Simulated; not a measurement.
```
ScInS3 (model cell, started as cubic perovskite with In in the octahedra): the c
1.0
     4.86918    0.00000    0.00000
     0.00000    4.86918    0.00000
     0.00000    0.00000    4.86918
Sc In S
1 1 3
Direct
  0.00000 0.00000 0.00000
  0.50000 0.50000 0.50000
  0.50000 0.50000 0.00000
  0.50000 0.00000 0.50000
  0.00000 0.50000 0.50000
# method: DFT PBEsol, scalar-relativistic, plane waves, PAW; PAW set soft_1
# program: unnamed code
# settings of one run: cutoff 420 eV, 8×8×8 k-mesh, Methfessel-Paxton occupations, smearing width 0.2 eV, PAW set soft 1
# cost: 4 runs, 16 s in all on 4 threads of Arm Neoverse V2, shared host (the runs of this entry)
# notes: The structure was built from a prototype and need not be the compound’s stable phase. The PAW files were made for PBE and serve the other functionals too. The starting cell was built on a prototype and not taken from a measurement, so the phase need not exist.
# space group after relaxation (within 0.01 Å): Pm-3m
# lattice constant a: 4.869 Å
# lattice constant b: 4.869 Å
# lattice constant c: 4.869 Å
# volume per atom: 23.1 Å³
```

[Logs are printed without paths, hosts, clocks, repeated set-up lines and the standing remarks that a program may print on its own settings, such as how far it seeks lower states.]

[Hosts, paths, dates, database ids (printed as entryN), source tags and the programs' standing remarks are cut or masked in the printed files.]
